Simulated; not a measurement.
# Hf2CO2/Hf2CO2 (MXene multilayer): a band-gap study from PBE to G0W0 at the band limit

Aim: a best estimate of the quasiparticle gap of Hf2CO2/Hf2CO2 (MXene multilayer), with each correction and its cost laid out.

Calculated with an electronic-structure code; density functionals, hybrids, G0W0, plane waves, PAW.

## 1. Set-up

The cell holds 10 atoms: 2 C, 4 Hf and 4 O. Cell: a = 3.270 Å, b = 3.270 Å, c = 50.600 Å, α = 90.0°, β = 90.0°, γ = 120.0°. Regions: layer 1 (Hf2CO2), 5 atoms (1 C, 2 Hf and 2 O); layer 2 (Hf2CO2), 5 atoms (1 C, 2 Hf and 2 O). Vacuum lies along c.

The start is a generated structure, not a measured one. At the settings of the band run the largest force is still 0.10 eV/Å. Spin-orbit coupling is left out unless a step names it. The Coulomb interaction is cut off across the vacuum.

## 2. Relaxing the structure

Gaps follow bond lengths, so the structure is brought to rest first.

This step: DFT, PBE-D3(BJ), plane waves, PAW; PAW set soft_1.

Contents of input.yaml:

```yaml
crystal:
  lattice:
    - [3.27, 0.0, 0.0]
    - [-1.635, 2.8319030704, 0.0]
    - [0.0, 0.0, 50.6]
  atoms:
    - { symbol: C, position: [0.0, 0.0, 0.4288537549] }
    - { symbol: Hf, position: [0.3333333333, 0.6666666667, 0.4545454545] }
    - { symbol: Hf, position: [0.6666666667, 0.3333333333, 0.4031620553] }
    - { symbol: O, position: [0.6666666667, 0.3333333333, 0.4733201581] }
    - { symbol: O, position: [0.3333333333, 0.6666666667, 0.3843873518] }
    - { symbol: C, position: [0.0, 0.0, 0.5711462451] }
    - { symbol: Hf, position: [0.3333333333, 0.6666666667, 0.5968379447] }
    - { symbol: Hf, position: [0.6666666667, 0.3333333333, 0.5454545455] }
    - { symbol: O, position: [0.6666666667, 0.3333333333, 0.6156126482] }
    - { symbol: O, position: [0.3333333333, 0.6666666667, 0.5266798419] }
  periodic: [true, true, false]
kpoints:
  mp_grid: { grid: [9, 9, 1] }
hamiltonian:
  xc: pbe
  dispersion: d3bj
  pseudopotentials: { kind: paw, paw: { folder: soft_1 } }
scf:
  occupations: { method: fermi_dirac, width: 0.02 }
relax:
  f_tol: 0.01
  max_steps: 100
  cell: {}
```

Launch:

```bash
dft run input.yaml --threads 8 --pin off --max-ram 17510MiB --backend cpu --events-out ev --progress --plain --runs-dir out
```

Numbers of over 12 decimals in the logs are rounded to 6 here.

Log:

```text
Engine: dft, aarch64-unknown-linux-gnu
Pseudopotentials: kind: paw
Pseudopotential: C, paw, valence charge 4, recommended cutoff 420 eV (normal), soft_1/C.paw
Pseudopotential: Hf, paw, valence charge 26, recommended cutoff 420 eV (normal), soft_1/Hf.paw
Pseudopotential: O, paw, valence charge 6, recommended cutoff 420 eV (normal), soft_1/O.paw
Functional definition: PBE
  parameter kappa = 0.804
  parameter beta = 0.066725
  exchange = pbe_x(kappa = kappa, mu = beta*pi^2/3)
  correlation = pbe_c(beta = beta)
Crystal: 10 atoms, lattice volume = 468.572 Å³
Basis set: ecut = 420 eV, 9337 PW (Γ), exchange–correlation on 48×48×720 points (8 copies of the dense FFT grid, shifted against one another)
Bands: 82, of which v1, the nominal top of the filled ones, is band 68 counted from 1 (67 counted from 0)
Symmetry: 12 space group operations
Space group: P-3m1 (ITA 164), of the structure as read, at distance tolerance 7.8e-5 Å
k-points: 12 of 81
Non-local potential: C, projectors of the file, l = 0: 2, l = 1: 2, l = 2: 1
Non-local potential: Hf, projectors of the file, l = 0: 3, l = 1: 2, l = 2: 2, l = 3: 3
Non-local potential: O, projectors of the file, l = 0: 2, l = 1: 2, l = 2: 1
PAW form: soft (Blöchl's): semilocal exchange-correlation on the pseudo side does not see the compensation charge
PAW one-centre angular grid: C, 110 points (default); XC on 64 Gauss nodes
PAW one-centre angular grid: Hf, 590 points (default); XC on 64 Gauss nodes
PAW one-centre angular grid: O, 110 points (default); XC on 64 Gauss nodes
Initial density: superposition of atomic densities (neutral atoms: chi_scale 0, normalization atom)
Initial wavefunctions: pseudopotential atomic-orbital guess
Functional: x = pbe(κ = 0.804, μ = 0.219515), c = pbe(β = 0.066725)
SCF iter   1: F=—  HF=-65687.751860 eV  |F-HF|=—  |Δ(HF+E_count)|=         —  Δρ=8.99e-2  dr2=4.70e1  ethr=3.10e-3  ⟨swp⟩=10.0  Hψ=5537  notcnv=0  defer=24
preconditioner: auto → Resta (q_TF=auto, 2.220 Å⁻¹)  ε∞=2.3  [insulator: Δε(μ)=3.310 eV  Ē_g=17.339 eV  σ=0.020 eV  W_gap=1.00  n_scr=40 (ndim 8)  ℏωp=19.4 eV  f_vac=0.712  D(μ)=0.00/eV (n_scr^D=0)  ε∞_Penn≈2.3  vacuum switching on, ρ_ref=2.2e-2 e/Å³]
SCF iter   2: F=—  HF=-65676.235100 eV  |F-HF|=—  |Δ(HF+E_count)|=    1.15e1  Δρ=4.24e-2  dr2=5.48e0  ethr=3.10e-3  ⟨swp⟩=5.1  Hψ=2944  notcnv=0  defer=102
SCF iter   3: F=—  HF=-65675.209727 eV  |F-HF|=—  |Δ(HF+E_count)|=    1.03e0  Δρ=1.42e-2  dr2=8.94e-1  ethr=3.10e-3  ⟨swp⟩=3.2  Hψ=1978  notcnv=0  defer=94
SCF iter   4: F=—  HF=-65675.093251 eV  |F-HF|=—  |Δ(HF+E_count)|=   1.16e-1  Δρ=8.70e-3  dr2=2.48e-1  ethr=6.57e-4  ⟨swp⟩=3.3  Hψ=2289  notcnv=0  defer=94
[...]
basis re-selected at this cell: Δ(F+E_penalty+E_count) = -1.859e-4 eV, ΔP = +0.002 N/m vs the last step (what re-selecting the basis moved, of the pressure what is left beyond the Pulay correction that the steps carried, after the strain that the cell walked since its last selection, with what the two solves' SCF thresholds leave and, on support functions, any second-order correction that the steps lacked; it is no m [...]
SCF converged after 7 iterations
Free energy (F): -65675.436559 eV
Harris-Foulkes:  -65675.436559 eV  (|F-HF|=5.17e-8)
Internal energy: -65675.436559 eV  (E = F + TS)
E sigma→0 (E₀):  -65675.436559 eV
Fermi energy:    -4.912092 eV
--- Per-component energies (eV) ---
  E_band       = -2928.196920
  E_kinetic    = 2470.881481
  E_local      = -1560578.025876  (includes V_loc(G=0)·N_el)
  E_nonlocal   = 506.896280
  E_hartree    = 778306.488993
  E_xc         = -1447.251224
  E_vxc        = -1501.806428  (∫ρ·V_xc dr)
  E_paw        = -31647.956214  (= ΣΔE_a)
  E_vpaw       = -439.124383  (= ΣTr[D̂ρ^β])
  E_aug_tail   = 0.003242  (compensation charges beyond the density's cutoff)
  E_ewald      = 746715.821822
  E_disp       = -2.295063  (pairwise vdW)
  E_smearing   = -0.000000  (= −TS)
  E_closure    = -0.000000  (closes the sum)
  Σ components = -65675.436559   (vs F -65675.436559, Δ=0.00e0)
--- Forces (eV/Å), atoms counted from 1 ---
  atom   1  C      0.00000000     0.00000000     0.00053468
  atom   2  Hf     0.00000000    -0.00000000    -0.00000742
  atom   3  Hf     0.00000000     0.00000000    -0.00008637
  atom   4  O      0.00000000    -0.00000000     0.00019275
  atom   5  O     -0.00000000     0.00000000     0.00034158
  atom   6  C     -0.00000000    -0.00000000    -0.00053468
  atom   7  Hf     0.00000000    -0.00000000     0.00008637
  atom   8  Hf     0.00000000     0.00000000     0.00000742
  atom   9  O      0.00000000    -0.00000000    -0.00034158
  atom  10  O      0.00000000     0.00000000    -0.00019275
  max |Σ_I F_I| component: 4.63e-17 eV/Å
--- 2D stress c σ (N/m, compression-positive) ---
       -0.000344      -0.000000       0.000000
        0.000000      -0.000344      -0.000000
        0.000000      -0.000000      -0.000000
  P = ½ c Tr σ = -0.0003 N/m
--- Relaxed structure (14 steps of the walk, 13 accepted, 2 SCFs on fresh bases) ---
  F+E_penalty+E_count = -65675.43655903 eV   max|allowed force component| = 5.347e-4 eV/Å   (the final SCF, on the basis selected at the relaxed cell)
  cell:  # Å, volume = 476.4679 Å³
    - [3.297435, 0.0, 0]
    - [-1.648718, 2.855663, 0]
    - [0, 0, 50.6]
  atoms:
    - { symbol: C, position: [0, 0, 0.438647] }
    - { symbol: Hf, position: [0.333333, 0.666667, 0.465773] }
    - { symbol: Hf, position: [0.666667, 0.333333, 0.411578] }
    - { symbol: O, position: [0.666667, 0.333333, 0.482988] }
    - { symbol: O, position: [0.333333, 0.666667, 0.393380] }
    - { symbol: C, position: [0, 0, 0.561353] }
    - { symbol: Hf, position: [0.333333, 0.666667, 0.588422] }
    - { symbol: Hf, position: [0.666667, 0.333333, 0.534227] }
    - { symbol: O, position: [0.666667, 0.333333, 0.606620] }
    - { symbol: O, position: [0.333333, 0.666667, 0.517012] }
```

The job ended after 89 s (8 threads of Arm Neoverse V1, shared host; peak memory 1.9 GiB; 10 min of CPU time).

Step by step:

| step | energy less that of the first step (eV) | largest force component (eV/Å) | volume (Å³) |
| --- | --- | --- | --- |
| 1 | 0.0000 | 2.0361 | 468.57 |
| 2 | 0.1081 | 2.0439 | 462.04 |
| 3 | -0.2830 | 0.1360 | 468.80 |
| 4 | -0.3059 | 0.1275 | 465.09 |
| 5 | -0.3204 | 0.0295 | 466.95 |
| 6 | -0.3419 | 0.1011 | 469.22 |
| 7 | -0.3462 | 0.0752 | 473.24 |
| 8 | -0.3442 | 0.0460 | 476.82 |
| 9 | -0.3467 | 0.0850 | 475.00 |
| 10 | -0.3470 | 0.0854 | 475.55 |
| 11 | -0.3474 | 0.0063 | 475.89 |
| 12 | -0.3471 | 0.0120 | 476.36 |
| 13 | -0.3472 | 0.0099 | 476.27 |
| 14* | -0.3525 | 0.0096 | 476.27 |
| 15 | -0.3524 | 0.0005 | 476.47 |
| 16* | -0.3525 | 0.0005 | 476.47 |

Relaxation steps marked * repeat the geometry before them on a plane-wave basis chosen anew for their cell, so energy and pressure can jump there. Relaxation step 2 was tried and not accepted.

The run keeps the 12 symmetry operations that it works with, so distortions that break them were not tested.

| cell as run | before | after | change |
| --- | --- | --- | --- |
| a (Å) | 3.270 | 3.297 | +0.8 % |
| b (Å) | 3.270 | 3.297 | +0.8 % |

The atoms that moved most (Å, along periodic axes as changes of fractional coordinates times the final cell, across vacuum about the mean position):

| atom | dx | dy | dz | length |
| --- | --- | --- | --- | --- |
| Hf2 | 0.000 | 0.000 | 0.568 | 0.568 |
| Hf8 | 0.000 | 0.000 | -0.568 | 0.568 |
| C1 | 0.000 | 0.000 | 0.496 | 0.496 |
| C6 | 0.000 | 0.000 | -0.496 | 0.496 |
| O10 | 0.000 | 0.000 | -0.489 | 0.489 |
| O4 | 0.000 | 0.000 | 0.489 | 0.489 |
| O5 | 0.000 | 0.000 | 0.455 | 0.455 |
| O9 | 0.000 | 0.000 | -0.455 | 0.455 |

## 3. PBE bands

The cheap functional maps the bands first; the places of the edges decide which points the dearer methods must see.

This step: DFT, PBE, plane waves, PAW; PAW set soft_1.

The cell differs from the one that the last finished run ended in (c 50.600 → 44.800 Å).

Contents of input.yaml:

```yaml
crystal:
  lattice:
    - [3.2974351073, 0.0, 0.0]
    - [-1.6487175537, 2.8556625703, 0.0]
    - [0.0, 0.0, 44.8]
  atoms:
    - { symbol: C, position: [0.0, 0.0, 0.430703931] }
    - { symbol: Hf, position: [0.3333333333, 0.6666666667, 0.4613417493] }
    - { symbol: Hf, position: [0.6666666667, 0.3333333333, 0.4001300742] }
    - { symbol: O, position: [0.6666666667, 0.3333333333, 0.4807857676] }
    - { symbol: O, position: [0.3333333333, 0.6666666667, 0.3795769076] }
    - { symbol: C, position: [0.0, 0.0, 0.569296069] }
    - { symbol: Hf, position: [0.3333333333, 0.6666666667, 0.5998699258] }
    - { symbol: Hf, position: [0.6666666667, 0.3333333333, 0.5386582507] }
    - { symbol: O, position: [0.6666666667, 0.3333333333, 0.6204230924] }
    - { symbol: O, position: [0.3333333333, 0.6666666667, 0.5192142324] }
  periodic: [true, true, false]
kpoints:
  mp_grid: { grid: [6, 6, 1] }
  band_path:
    path:
      - [0, 0, 0]
      - [0.5, 0, 0]
      - [0.3333333333333, 0.3333333333333, 0]
      - [0, 0, 0]
    npoints: 10
hamiltonian:
  xc: pbe
  pseudopotentials: { kind: paw, paw: { folder: soft_1 } }
scf:
  occupations: { method: fermi_dirac, width: 0.02 }
  n_extra_bands: 7
output:
  eigenvalues: true
  forces: true
  stress: true
  write_density: true
  write_potential: true
  elf: true
  volumetric_format: npy
```

Log:

```text
[...]
Crystal: 10 atoms, lattice volume = 421.853 Å³
Basis set: ecut = 420 eV, 8393 PW (Γ), exchange–correlation on 48×48×600 points (8 copies of the dense FFT grid, shifted against one another)
Bands: 75, of which v1, the nominal top of the filled ones, is band 68 counted from 1 (67 counted from 0)
Symmetry: 12 space group operations
[...]
k-points: 7 of 36
[...]
SCF iter   1: F=—  HF=-65685.861561 eV  |F-HF|=—  |Δ(HF+E_count)|=         —  Δρ=9.50e-2  dr2=4.73e1  ethr=3.10e-3  ⟨swp⟩=10.0  Hψ=3133  notcnv=0
[...]
SCF iter  12: F=-65673.118732 eV  HF=-65673.118733 eV  |F-HF|=2.76e-8  |Δ(HF+E_count)|=   1.46e-7  Δρ=3.76e-6  dr2=6.16e-8  ethr=1.00e-12  ⟨swp⟩=11.6  Hψ=14668  notcnv=0
SCF 1 converged in 12 iterations: F = -65673.118732 eV  dr2 = 6.16e-8
[...]
NSCF: frozen V_eff on 31 k-points
WARN: The output density's exchange-correlation potential varies sharply where the density is thin. Do not read a vacuum level from v_tot or v_xc, or from such a field of the output density. On a cell that repeats whose density bears no net charge and no dipole along the vacuum's axis use v_es (v_loc + v_h of the components); under efield.dipole_correction with no amplitude use v_es + v_field, which holds any externa [...]
SCF converged after 12 iterations
Free energy (F): -65673.118732 eV
[...]
Internal energy: -65673.118732 eV  (E = F + TS)
E sigma→0 (E₀):  -65673.118732 eV
Fermi energy:    -4.915909 eV
[...]
--- Forces (eV/Å), atoms counted from 1 ---
  atom   1  C      0.00000000     0.00000000    -0.01881848
  atom   2  Hf    -0.00000000    -0.00000000    -0.05778983
  atom   3  Hf     0.00000000     0.00000000    -0.09852640
  atom   4  O      0.00000000    -0.00000000    -0.00890775
  atom   5  O     -0.00000000     0.00000000    -0.03331352
  atom   6  C     -0.00000000    -0.00000000     0.01881848
  atom   7  Hf    -0.00000000    -0.00000000     0.09852640
  atom   8  Hf     0.00000000     0.00000000     0.05778983
  atom   9  O      0.00000000    -0.00000000     0.03331352
  atom  10  O      0.00000000     0.00000000     0.00890775
  max |Σ_I F_I| component: 3.72e-17 eV/Å
--- 2D stress c σ (N/m, compression-positive) ---
        4.347103       0.000000       0.000000
        0.000000       4.347103       0.000000
        0.000000       0.000000       0.000000
  P = ½ c Tr σ = 4.3471 N/m
--- Band table (eV; the first three rows and the last of 7) ---
  k-point 0: bands = [... 64 lower, -5.3412, -5.3412, -5.2964, -5.2964, -3.1948, -3.1948, -3.0439, -3.0439, ... 3 higher]
  k-point 1: bands = [... 64 lower, -6.3362, -6.1838, -6.0928, -5.9619, -3.5730, -3.4132, -2.3259, -2.2979, ... 3 higher]
  k-point 2: bands = [... 64 lower, -6.8303, -6.5587, -6.5188, -6.4957, -4.2119, -3.7618, -1.7431, -1.5154, ... 3 higher]
  k-point 6: bands = [... 64 lower, -7.7345, -7.7119, -7.6806, -7.6806, -2.9154, -2.7870, -1.8441, -1.8441, ... 3 higher]
```

Elapsed: 9.4 s, on 8 threads; peak memory 1.8 GiB; 70 s of CPU time.

Reading the cycles: dr2 is the Hartree energy of the density residual (eV), the measure of convergence; HF is the Harris–Foulkes estimate of the energy, which meets the free energy F at convergence.

This step gave:

| Item | Value |
| --- | --- |
| filled bands | 68 |
| gap | 0.7671 eV |
| valence top at | Γ |
| conduction bottom at | M |
| least direct gap | 1.986 eV |
| cell height | 44.8 Å |
| thickness between outer atoms | 10.79 Å |
| ionisation potential (top face) | 5.296 eV |
| electron affinity (top face) | 4.529 eV |

The gap is indirect, with the least direct gap 1.22 eV higher.

Electronic bands along the path, in eV, zero at the top of the highest nominally filled band:

| point | band 65 | band 66 | band 67 | band 68 | band 69 | band 70 | band 71 | band 72 |
| --- | --- | --- | --- | --- | --- | --- | --- | --- |
| Γ | -0.04 | -0.04 | 0.00 | 0.00 | 2.10 | 2.10 | 2.25 | 2.25 |
| halfway | -1.29 | -1.13 | -1.03 | -0.98 | 1.37 | 1.68 | 3.44 | 3.48 |
| M | -1.59 | -1.34 | -1.23 | -1.22 | 0.77 | 1.38 | 3.49 | 3.95 |
| halfway | -2.18 | -2.02 | -1.80 | -1.63 | 1.76 | 2.10 | 3.62 | 3.79 |
| K | -2.44 | -2.42 | -2.38 | -2.38 | 2.38 | 2.51 | 3.45 | 3.45 |
| halfway | -1.72 | -1.72 | -1.33 | -1.04 | 1.90 | 2.03 | 2.96 | 3.13 |
| Γ | -0.04 | -0.04 | 0.00 | 0.00 | 2.10 | 2.10 | 2.25 | 2.25 |

Electrostatic potential energy in the ca plane at fractional y = 0.333, with atoms of Hf and O within 0.2 Å of it. With pseudopotentials it is smooth inside the atoms' cores, unlike the true potential.

Ten even steps from '0' (-39 eV) to '9' (0 eV), each cell a mean:
```
99999999999999999753236888877778997532368888
99999999999999998620003789887213886200026898
99999999999999998501311689984000785113116899
99999999999999998510202689885001886102016899
99999999999999998741014788887546987410147888
99999999999999999875457888766789998754578887
99999999999999999988888887655678998887888876
99999999999999999988888887644678999888888876
99999999999999999887678888755789998876788887
```
Columns run along c (16.0 Å, from fractional 0.24 to 0.59 of the cell; values clipped at the 3rd and 97th percentile), rows up along a (3.3 Å). Atoms in or near the plane, at fractional coordinates: Hf at (0.40, 0.67), O at (0.48, 0.67), Hf at (0.54, 0.67).

Valence density in the ca plane at fractional y = 0.333, with atoms of Hf and O within 0.2 Å of it. It is the smooth field of the valence electrons, not physical close to the nuclei.

Ten steps, logarithmic in the rise over the least value, from '0' (0 e/Å³) to '9' (45 e/Å³), each cell a mean:
```
01232110000122100012321100001121000000000000
13676210001244310136762100002343100000000000
15898310001356420148983100012565200000000000
14897310001255410147973100002454200000000000
02454110000133210024541100001232100000000000
01111111111111000011111111111111000000000000
11100111111110000111001111111100000000000000
11100111111110000111001111111100000000000000
11111111111110000011111111111100000000000000
```
Columns run along c (16.0 Å, from fractional 0.38 to 0.73 of the cell), rows up along a (3.3 Å). Atoms in or near the plane, at fractional coordinates: Hf at (0.40, 0.67), O at (0.48, 0.67), Hf at (0.54, 0.67), O at (0.62, 0.67).

## 4. PBE+SOC

Spin-orbit coupling can split or shift the edges; a non-collinear run measures by how much.

This step: DFT, PBE with spin-orbit coupling, plane waves, PAW; PAW set soft_1.

input.yaml, as its differences from that of step 3:

```diff
@@ -20,14 +20,13 @@
   band_path:
-    path:
-      - [0, 0, 0]
-      - [0.5, 0, 0]
-      - [0.3333333333333, 0.3333333333333, 0]
-      - [0, 0, 0]
-    npoints: 10
+    path: [[0.0, 0.0, 0.0], [0.5, 0.0, 0.0], [0.3333333333, 0.3333333333, 0.0]]
+    npoints: 1
 hamiltonian:
   xc: pbe
-  pseudopotentials: { kind: paw, paw: { folder: soft_1 } }
+  pseudopotentials: { kind: paw_fr, paw: { folder: soft_1 } }
 scf:
   occupations: { method: fermi_dirac, width: 0.02 }
-  n_extra_bands: 7
+  n_extra_bands: 14
+magnetization:
+  noncollinear: true
+  spin_orbit: true
 output:
@@ -36,5 +35 @@
   stress: true
-  write_density: true
-  write_potential: true
-  elf: true
-  volumetric_format: npy
```

Log:

```text
[...]
non-collinear run that drives no moment, with spin-orbit: no starting moment large enough to seed its density (crystal.atoms[].spin), no starting occupations that ask for one, no magnetisation constraint and no magnetic field, so the semilocal B_xc is pinned to zero
Crystal: 10 atoms, lattice volume = 421.853 Å³
[...]
k-point 1: bands = [... 132 lower, -6.0859, -6.0859, -5.9606, -5.9606, -3.5761, -3.5761, -3.4157, -3.4157, ... 10 higher]
  k-point 2: bands = [... 132 lower, -6.4914, -6.4914, -6.4384, -6.4384, -4.2087, -4.2087, -3.7605, -3.7605, ... 10 higher]
  k-point 6: bands = [... 132 lower, -7.5876, -7.5876, -7.5669, -7.5669, -2.9139, -2.9139, -2.7857, -2.7857, ... 10 higher]
[key lines of the parts left out:]
SCF converged after 12 iterations
Magnetization: |M| = 0.0000 μB,  M = (+0.0000, +0.0000, +0.0000) μB
Free energy (F): -65747.675907 eV
Fermi energy:    -4.900696 eV
P = ½ c Tr σ = 3.8622 N/m
```

Wall time 57 s (8 threads); peak memory 5.2 GiB; 7.2 min of CPU time.

Numbers from this step:

```
gap                             : 0.7308 eV
valence top at                  : Γ
conduction bottom at            : M
least direct gap                : 1.920 eV
ionisation potential (top face) : 5.256 eV
electron affinity (top face)    : 4.525 eV
```

The gap stands −0.04 eV against PBE.

(Continued in part 2 of 2.)

[Paths, hosts, dates, memory and timing lines, banners, echoed tables and standing remarks are left out of the program output.]

[Logs are printed without paths, hosts, clocks, repeated set-up lines and the standing remarks that a program may print on its own settings, such as how far it seeks lower states.]

[Runs of the session that timed out or met a known fault of the program may be left out.]

[Cells called generated may have been cut or substituted from an entry of the Crystallography Open Database or the Materials Project.]

[Hosts, paths, dates, database ids (printed as entryN), source tags and the programs' standing remarks are cut or masked in the printed files.]
